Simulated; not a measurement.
# Simulated STM of CS2 on Cu(100), top site, part 3 of 3

Wanted: filled- and empty-state images of CS2 on Cu(100), top site.

Plane-wave DFT, PBE-D3(BJ), built-in PAW (the session's first sound run).

So far, work function, upper face (eV): step 2 (relaxation) 4.82.

## (3) Band densities for the images (continued)

Level of this step: plane-wave DFT, PBE-D3(BJ), built-in PAW; Tersoff-Hamann images.

Band density in the cb plane at fractional x = 0.000, with atoms of Cu and S and C within 0.2 Å of it.

Ten steps, logarithmic in the rise over the least value, from '0' (0 Å⁻³) to '9' (11 Å⁻³), each cell a mean:
```
00001478620000146411111100000000000000000000
00001234210000012200000000000000000000000000
00000111000000000000000011000000000000000000
00000000000000000000011011100000000000000000
00000122100000001210111011100000000000000000
00001366410000014641011011000000000000000000
00002599730000027962000000000000000000000000
00001478620000126752000000000000000000000000
00001234210000012321000000000000000000000000
00000111000000000110000000000000000000000000
00000000000000000000000000000000000000000000
00000122100000011211000000000000000000000000
00001366410000024641000000000000000000000000
00002499730000137962000000000000000000000000
00001478620000026852011000000000000000000000
00001234210000012320011011000000000000000000
00000111000000000000011011100000000000000000
00000000000000000000010011000000000000000000
00000122100000011100000010000000000000000000
00001366410000134310100000000000000000000000
00002599730000157511221100000000000000000000
```
Columns run along c (16.0 Å, from fractional 0.26 to 0.94 of the cell), rows up along b (7.7 Å). Atoms in or near the plane, at fractional coordinates: Cu at (0.36, 0.00), Cu at (0.36, 0.33), Cu at (0.36, 0.67), Cu at (0.51, 0.00), Cu at (0.52, 0.33), Cu at (0.52, 0.67), S at (0.61, 0.20), C at (0.59, 0.00), S at (0.61, 0.80).

By hand: a state at energy E under a flat barrier decays with κ = 0.512 √(barrier in eV) Å⁻¹. For the window at +0.3 V the mean barrier is 4.82 − (+0.15) = 4.67 eV, so κ = 1.11 Å⁻¹ for states at the zone centre; the fit gives 1.19 Å⁻¹. It is larger, as for states with momentum along the surface, which decay faster.

Over the biases and setpoints the corrugation runs from 1.00 to 1.9 Å.

## (4) Another functional: hamiltonian.xc = "lda"

This step: plane-wave DFT, LDA, built-in PAW; Tersoff-Hamann images, but for the change named below.

The geometry is kept and the functional is LDA; other changes against the main runs: but for the change named below files and no dispersion term, which doesn't act on the electrons.

input.yaml

```yaml
crystal:
  lattice:
    - [7.6579664403, 0.0, 0.0]
    - [0.0, 7.6579664403, 0.0]
    - [0.0, 0.0, 23.51]
  atoms:
    - { symbol: Cu, position: [0.0, 0.0, 0.3615482773] }
    - { symbol: Cu, position: [0.0, 0.33333333, 0.3615482773] }
    - { symbol: Cu, position: [0.0, 0.66666667, 0.3615482773] }
    - { symbol: Cu, position: [0.33333333, 0.0, 0.3615482773] }
    - { symbol: Cu, position: [0.33333333, 0.33333333, 0.3615482773] }
    - { symbol: Cu, position: [0.33333333, 0.66666667, 0.3615482773] }
    - { symbol: Cu, position: [0.66666667, 0.0, 0.3615482773] }
    - { symbol: Cu, position: [0.66666667, 0.33333333, 0.3615482773] }
    - { symbol: Cu, position: [0.66666667, 0.66666667, 0.3615482773] }
    - { symbol: Cu, position: [0.1668959453, 0.1701677591, 0.4352257192] }
    - { symbol: Cu, position: [0.1619235938, 0.5, 0.4385776627] }
    - { symbol: Cu, position: [0.1668959453, 0.8298322409, 0.4352257192] }
    - { symbol: Cu, position: [0.5, 0.1680650427, 0.4358112766] }
    - { symbol: Cu, position: [0.5, 0.5, 0.4358870578] }
    - { symbol: Cu, position: [0.5, 0.8319349573, 0.4358112766] }
    - { symbol: Cu, position: [0.8331040547, 0.1701677591, 0.4352257192] }
    - { symbol: Cu, position: [0.8380764062, 0.5, 0.4385776627] }
    - { symbol: Cu, position: [0.8331040547, 0.8298322409, 0.4352257192] }
    - { symbol: Cu, position: [0.0, 0.0, 0.5051741651] }
    - { symbol: Cu, position: [0.0, 0.333137514, 0.5185507717] }
    - { symbol: Cu, position: [0.0, 0.666862486, 0.5185507717] }
    - { symbol: Cu, position: [0.3356316835, 0.0, 0.5088395357] }
    - { symbol: Cu, position: [0.335582546, 0.3343742469, 0.5107939075] }
    - { symbol: Cu, position: [0.335582546, 0.6656257531, 0.5107939075] }
    - { symbol: Cu, position: [0.6643683165, 0.0, 0.5088395357] }
    - { symbol: Cu, position: [0.664417454, 0.3343742469, 0.5107939075] }
    - { symbol: Cu, position: [0.664417454, 0.6656257531, 0.5107939075] }
    - { symbol: S, position: [0.0, 0.2044226407, 0.609617727] }
    - { symbol: C, position: [0.0, 0.0, 0.5859367434] }
    - { symbol: S, position: [1.0, 0.7955773593, 0.609617727] }
kpoints:
  mp_grid: { grid: [8, 8, 1] }
hamiltonian:
  xc: lda
scf:
  occupations: { method: fermi_dirac, width: 0.05 }
  convergence: { dr2_threshold: 1.0e-09 }
  n_extra_bands: 54
efield:
  axis: 3
  dipole_correction: true
  ramp_position: 0.97
  ramp_width: 0.06
output:
  band_densities: [{ e_range: [-1.0, 0] }, { e_range: [0, 1.0] }]
  write_potential: true
  write_density: true
  volumetric_format: npy
```

The run is started by

```console
dft run input.yaml --threads 4 --pin off --max-ram 12288MiB --backend cpu --events-out ev --progress --plain --runs-dir out
```

Numbers of over 12 decimals in the logs are rounded to 6 here.

Output:

```text
[...]
Crystal: 30 atoms, lattice volume = 1378.731 Å³
Basis set: ecut = 420 eV, 26971 PW (Γ)
Bands: 319, of which v1, the nominal top of the filled ones, is band 265 counted from 1 (264 counted from 0)
Symmetry: 4 space group operations
[...]
k-points: 25 of 64
[...]
SCF iter   1: F=—  HF=-178971.015145 eV  |F-HF|=—  |Δ(HF+E_count)|=         —  Δρ=1.26e-2  dr2=2.63e0  ethr=1.77e-3  p=-0.113 e·Å  D=-1.48e-2 V/Å  ΔV_dip=0.35 eV  dr2_dipole=4.45e-1  V_vac-E_F(+/−)=5.10/4.75 eV  ⟨swp⟩=9.5  Hψ=39247  notcnv=0  defer=610
[...]
SCF iter  20: F=-178970.634130 eV  HF=-178970.634130 eV  |F-HF|=6.98e-10  |Δ(HF+E_count)|=   2.53e-9  Δρ=1.52e-7  dr2=4.60e-10  ethr=1.00e-12  p=-0.040 e·Å  D=-5.23e-3 V/Å  ΔV_dip=0.12 eV  dr2_dipole=5.13e-11  V_vac-E_F(+/−)=5.07/4.95 eV  ⟨swp⟩=19.8  Hψ=38226  notcnv=0
SCF 1 converged in 20 iterations: F = -178970.634130 eV  dr2 = 4.60e-10
[...]
SCF converged after 20 iterations
[...]
Free energy (F): -178970.634130 eV
[...]
Internal energy: -178970.522029 eV  (E = F + TS)
E sigma→0 (E₀):  -178970.578080 eV
Entropy (-TS):   -0.112102 eV (-3.737 meV/atom)
Fermi energy:    0.367425 eV
Dipole field:    D = -0.005233 V/Å  (p = -0.039871 e·Å, saw-weighted, corrected)
Work function:   Φ+ = 5.0691 eV   Φ− = 4.9460 eV
[...]
--- Band table (eV; the first three rows and the last of 25) ---
  k-point 0: bands = [... 261 lower, -0.6740, -0.6666, -0.4906, -0.2033, 0.0577, 0.2812, 1.1143, 1.5602, ... 50 higher]
  k-point 1: bands = [... 261 lower, -0.8070, -0.4614, -0.1969, -0.1797, 0.1279, 0.4071, 0.9296, 1.1405, ... 50 higher]
  k-point 2: bands = [... 261 lower, -0.6099, -0.4095, 0.2085, 0.2689, 0.3449, 0.6188, 0.6444, 0.7729, ... 50 higher]
  k-point 24: bands = [... 261 lower, 0.7036, 0.7241, 0.7766, 0.7890, 0.7997, 0.8117, 0.8541, 1.0548, ... 50 higher]
--- Band densities, each state counted as filled ---
  window                                       electrons  max residual (eV)  cut levels
  e_range: [-1, 0]                             10.437500             2.2e-6           0
  e_range: [0, 1]                               9.843750             4.3e-5           0
```

Run time: 9 min. Hardware: 4 threads of Intel Xeon Platinum 8488C (Sapphire Rapids), shared host; peak memory 11 GiB; 35 min of CPU time.

This step gave:

| Item | Value |
| --- | --- |
| energy at zero smearing | -178970.5781 eV |
| work function, upper face | 5.069 eV |
| work function, lower face | 4.946 eV |
| dipole along the normal | -0.03987 e·Å |
| decay constant at -1 V | 1.257 Å⁻¹ |
| decay constant at +1 V | 1.205 Å⁻¹ |
| step between the vacuum levels | 0.1230 eV |

The work function comes to 5.07 eV, +0.25 eV from the first level.

## (5) Another functional: hamiltonian.xc = "rpbe"

This step: plane-wave DFT, RPBE, built-in PAW; Tersoff-Hamann images, but for the change named below.

The geometry is kept and the functional is RPBE; other changes against the main runs: but for the change named below files and no dispersion term, which doesn't act on the electrons.

input.yaml, as its differences from that of step 4:

```diff
@@ -39,3 +39,3 @@
 hamiltonian:
-  xc: lda
+  xc: rpbe
 scf:
```

Output:

```text
[...]
Crystal: 30 atoms, lattice volume = 1378.731 Å³
Basis set: ecut = 420 eV, 26971 PW (Γ)
Bands: 319, of which v1, the nominal top of the filled ones, is band 265 counted from 1 (264 counted from 0)
Symmetry: 4 space group operations
[...]
k-points: 25 of 64
[...]
SCF iter   1: F=—  HF=-181073.163489 eV  |F-HF|=—  |Δ(HF+E_count)|=         —  Δρ=6.06e-3  dr2=1.02e0  ethr=1.77e-3  p=-0.113 e·Å  D=-1.48e-2 V/Å  ΔV_dip=0.35 eV  dr2_dipole=1.65e-1  V_vac-E_F(+/−)=4.64/4.29 eV  ⟨swp⟩=9.4  Hψ=38677  notcnv=0  defer=499
[...]
SCF iter  18: F=-181073.078228 eV  HF=-181073.078228 eV  |F-HF|=1.46e-10  |Δ(HF+E_count)|=   1.30e-8  Δρ=1.63e-7  dr2=6.60e-10  ethr=1.00e-12  p=-0.101 e·Å  D=-1.33e-2 V/Å  ΔV_dip=0.31 eV  dr2_dipole=1.12e-12  V_vac-E_F(+/−)=4.72/4.41 eV  ⟨swp⟩=19.0  Hψ=39534  notcnv=0
SCF 1 converged in 18 iterations: F = -181073.078228 eV  dr2 = 6.60e-10
[...]
SCF converged after 18 iterations
[...]
Free energy (F): -181073.078228 eV
[...]
Internal energy: -181072.964050 eV  (E = F + TS)
E sigma→0 (E₀):  -181073.021139 eV
Entropy (-TS):   -0.114178 eV (-3.806 meV/atom)
Fermi energy:    0.845337 eV
Dipole field:    D = -0.013314 V/Å  (p = -0.101443 e·Å, saw-weighted, corrected)
Work function:   Φ+ = 4.7223 eV   Φ− = 4.4093 eV
[...]
--- Band table (eV; the first three rows and the last of 25) ---
  k-point 0: bands = [... 261 lower, -0.1775, -0.1740, -0.0069, 0.2697, 0.5450, 0.7485, 1.5976, 2.0599, ... 50 higher]
  k-point 1: bands = [... 261 lower, -0.3219, 0.0167, 0.2948, 0.3121, 0.6104, 0.8740, 1.4203, 1.6320, ... 50 higher]
  k-point 2: bands = [... 261 lower, -0.1268, 0.0649, 0.6896, 0.7529, 0.8372, 1.1108, 1.1284, 1.2521, ... 50 higher]
  k-point 24: bands = [... 261 lower, 1.1831, 1.2067, 1.2518, 1.2687, 1.2818, 1.3010, 1.3349, 1.5421, ... 50 higher]
--- Band densities, each state counted as filled ---
  window                                       electrons  max residual (eV)  cut levels
  e_range: [-1, 0]                             10.375000             1.4e-6           0
  e_range: [0, 1]                               9.906250             2.8e-5           0
```

The job ended after 9.7 min (4 threads; peak memory 11 GiB; 38 min of CPU time).

This step gave:

* energy at zero smearing: -181073.0211 eV
* work function, upper face: 4.722 eV
* work function, lower face: 4.409 eV
* dipole along the normal: -0.1014 e·Å
* decay constant at -1 V: 1.204 Å⁻¹
* decay constant at +1 V: 1.154 Å⁻¹
* step between the vacuum levels: 0.3130 eV

The work function comes to 4.72 eV, -0.10 eV from the first level.

## (6) Varying the input

This step: plane-wave DFT, PBE-D3(BJ), built-in PAW; Tersoff-Hamann images.

A run with a changed input: it repeats the earlier run that gave the images with kpoints.mp_grid.grid from [8, 8, 1] to [2, 2, 1]; its output block differs too.

input.yaml, as its differences from that of step 5:

```diff
@@ -37,5 +37,6 @@
 kpoints:
-  mp_grid: { grid: [8, 8, 1] }
+  mp_grid: { grid: [2, 2, 1] }
 hamiltonian:
-  xc: rpbe
+  xc: pbe
+  dispersion: d3bj
 scf:
```

Output:

```text
[...]
Crystal: 30 atoms, lattice volume = 1378.731 Å³
Basis set: ecut = 420 eV, 26971 PW (Γ)
Bands: 319, of which v1, the nominal top of the filled ones, is band 265 counted from 1 (264 counted from 0)
Symmetry: 4 space group operations
[...]
k-points: 4
[...]
SCF iter   1: F=—  HF=-180933.844171 eV  |F-HF|=—  |Δ(HF+E_count)|=         —  Δρ=4.47e-3  dr2=1.40e0  ethr=1.77e-3  p=-0.113 e·Å  D=-1.48e-2 V/Å  ΔV_dip=0.35 eV  dr2_dipole=3.00e-1  V_vac-E_F(+/−)=4.71/4.36 eV  ⟨swp⟩=10.2  Hψ=6417  notcnv=0  defer=66
[...]
SCF iter  23: F=-180933.733213 eV  HF=-180933.733213 eV  |F-HF|=3.61e-9  |Δ(HF+E_count)|=   9.90e-9  Δρ=1.73e-7  dr2=4.33e-10  ethr=1.00e-12  p=-0.068 e·Å  D=-8.87e-3 V/Å  ΔV_dip=0.21 eV  dr2_dipole=1.00e-11  V_vac-E_F(+/−)=4.84/4.63 eV  ⟨swp⟩=18.5  Hψ=7029  notcnv=0
SCF 1 converged in 23 iterations: F = -180933.733213 eV  dr2 = 4.33e-10
[...]
SCF converged after 23 iterations
Free energy (F): -180933.733213 eV
[...]
Internal energy: -180933.623839 eV  (E = F + TS)
E sigma→0 (E₀):  -180933.678526 eV
Entropy (-TS):   -0.109374 eV (-3.646 meV/atom)
Fermi energy:    0.688767 eV
Dipole field:    D = -0.008874 V/Å  (p = -0.067614 e·Å, saw-weighted, corrected)
Work function:   Φ+ = 4.8374 eV   Φ− = 4.6288 eV
[...]
--- Band table (eV) ---
  k-point 0: bands = [... 261 lower, -0.3767, -0.3708, -0.1997, 0.0892, 0.3777, 0.5810, 1.4213, 1.8738, ... 50 higher]
  k-point 1: bands = [... 261 lower, 0.2490, 0.2498, 0.4071, 0.5460, 0.6152, 0.6647, 1.2089, 1.3638, ... 50 higher]
  k-point 2: bands = [... 261 lower, 0.1578, 0.4238, 0.5543, 0.6187, 0.6874, 0.7529, 1.0715, 1.3948, ... 50 higher]
  k-point 3: bands = [... 261 lower, 0.9855, 1.0009, 1.0551, 1.0774, 1.0860, 1.1041, 1.1481, 1.3669, ... 50 higher]
--- Band densities, each state counted as filled ---
  window                                       electrons  max residual (eV)  cut levels
  e_range: [-1, 0]                             10.500000             2.5e-6           0
  e_range: [0, 1]                               9.500000             3.3e-5           0
```

Elapsed: 78 s, on 4 threads; peak memory 6.9 GiB.

```tsv
quantity	this run	earlier run	difference
work function, upper face (eV)	4.837	4.822	0.016
work function, lower face (eV)	4.629	4.587	0.041
dipole along the normal (e·Å)	-0.06761	-0.07598	0.0084
decay constant at -1 V (Å⁻¹)	1.219	1.221	-0.0013
decay constant at +1 V (Å⁻¹)	1.173	1.170	0.0031
```

What moves beyond 0.01 in its unit (for the dipole 0.5 % and 5e-5 e·Å): dipole along the normal (+0.00837 e·Å), work function, lower face (+0.0415 eV) and work function, upper face (+0.0156 eV).

The change shows in the results, which are not taken further.

## (7) The same run with other settings: accuracy = "medium"

Another changed input: it repeats the earlier run that gave the images with accuracy to medium; its output block differs too.

input.yaml, as its differences from that of step 6:

```diff
@@ -37,3 +37,3 @@
 kpoints:
-  mp_grid: { grid: [2, 2, 1] }
+  mp_grid: { grid: [8, 8, 1] }
 hamiltonian:
@@ -55 +55,2 @@
   volumetric_format: npy
+accuracy: medium
```

Output:

```text
[...]
Crystal: 30 atoms, lattice volume = 1378.731 Å³
Basis set: ecut = 420 eV, 26971 PW (Γ)
Bands: 319, of which v1, the nominal top of the filled ones, is band 265 counted from 1 (264 counted from 0)
Symmetry: 4 space group operations
[...]
k-points: 25 of 64
[...]
SCF iter   1: F=—  HF=-180933.959784 eV  |F-HF|=—  |Δ(HF+E_count)|=         —  Δρ=4.29e-3  dr2=1.10e0  ethr=1.77e-3  p=-0.113 e·Å  D=-1.48e-2 V/Å  ΔV_dip=0.35 eV  dr2_dipole=2.30e-1  V_vac-E_F(+/−)=4.76/4.41 eV  ⟨swp⟩=9.3  Hψ=38713  notcnv=0  defer=545
[...]
SCF iter  20: F=-180933.876986 eV  HF=-180933.876986 eV  |F-HF|=8.44e-10  |Δ(HF+E_count)|=  6.40e-10  Δρ=9.11e-8  dr2=9.98e-11  ethr=1.00e-12  p=-0.076 e·Å  D=-9.97e-3 V/Å  ΔV_dip=0.23 eV  dr2_dipole=1.20e-12  V_vac-E_F(+/−)=4.82/4.59 eV  ⟨swp⟩=1.6  Hψ=16371  notcnv=0
SCF 1 converged in 20 iterations: F = -180933.876986 eV  dr2 = 9.98e-11
[...]
SCF converged after 20 iterations
[...]
Free energy (F): -180933.876986 eV
[...]
Internal energy: -180933.763332 eV  (E = F + TS)
E sigma→0 (E₀):  -180933.820159 eV
Entropy (-TS):   -0.113655 eV (-3.788 meV/atom)
Fermi energy:    0.702481 eV
Dipole field:    D = -0.009972 V/Å  (p = -0.075981 e·Å, saw-weighted, corrected)
Work function:   Φ+ = 4.8217 eV   Φ− = 4.5873 eV
[...]
--- Band table (eV; the first three rows and the last of 25) ---
  k-point 0: bands = [... 261 lower, -0.3242, -0.3190, -0.1490, 0.1305, 0.3960, 0.6098, 1.4522, 1.9092, ... 50 higher]
  k-point 1: bands = [... 261 lower, -0.4636, -0.1240, 0.1486, 0.1664, 0.4637, 0.7350, 1.2730, 1.4828, ... 50 higher]
  k-point 2: bands = [... 261 lower, -0.2693, -0.0770, 0.5470, 0.6056, 0.6904, 0.9636, 0.9833, 1.1073, ... 50 higher]
  k-point 24: bands = [... 261 lower, 1.0424, 1.0654, 1.1119, 1.1267, 1.1395, 1.1549, 1.1923, 1.3923, ... 50 higher]
--- Band densities, each state counted as filled ---
  window                                       electrons  max residual (eV)  cut levels
  e_range: [-1, 0]                             10.375000             1.3e-6           0
  e_range: [0, 1]                               9.843750             4.0e-5           0
```

The job ended after 10 min (4 threads; peak memory 11 GiB; 41 min of CPU time).

This step gave:

- energy at zero smearing: -180933.8202 eV
- work function, upper face: 4.822 eV
- work function, lower face: 4.587 eV
- dipole along the normal: -0.07598 e·Å
- decay constant at -1 V: 1.221 Å⁻¹
- decay constant at +1 V: 1.170 Å⁻¹
- step between the vacuum levels: 0.2344 eV

```tsv
quantity	this run	earlier run	difference
work function, upper face (eV)	4.822	4.822	-7.9e-9
work function, lower face (eV)	4.587	4.587	8.5e-9
dipole along the normal (e·Å)	-0.07598	-0.07598	5.3e-9
decay constant at -1 V (Å⁻¹)	1.221	1.221	9.8e-11
decay constant at +1 V (Å⁻¹)	1.170	1.170	-2.4e-7
```

Nothing in the table moves by 0.01 in its unit (for the dipole 0.5 % and 5e-5 e·Å).

## (8) Results

```json
{
  "work function": "4.82 eV",
  "filled states, sample bias -0.3 V, setpoint the mean density at 4 Å": "corrugation 1.6 Å, highest over S",
  "filled states, sample bias -1 V, setpoint the mean density at 4 Å": "corrugation 1.7 Å, highest over S",
  "filled states, sample bias -2 V, setpoint the mean density at 4 Å": "corrugation 1.7 Å, highest over S",
  "empty states, sample bias +0.3 V, setpoint the mean density at 4 Å": "corrugation 1.9 Å, highest over S",
  "empty states, sample bias +1 V, setpoint the mean density at 4 Å": "corrugation 1.7 Å, highest over S",
  "empty states, sample bias +2 V, setpoint the mean density at 4 Å": "corrugation 1.00 Å, highest over S"
}
```

What this shows: The bright spots lie over S in the filled states and over S in the empty states, with corrugations from 1.00 to 1.9 Å. Between 3 and 5 Å the density falls as exp(−2κz) with κ from 1.08 to 1.26 Å⁻¹, so the current drops by a factor of 8.7 to 12 per ångström. The Tersoff-Hamann model takes an s-wave tip and leaves out forces between tip and sample. Images nearer than 3 Å are at the edge of what it can describe. The in-plane cell was held at the value typed in, not relaxed.

[Logs are printed without paths, hosts, clocks, repeated set-up lines and the standing remarks that a program may print on its own settings, such as how far it seeks lower states.]

[Hosts, paths, dates, database ids (printed as entryN), source tags and the programs' standing remarks are cut or masked in the printed files.]
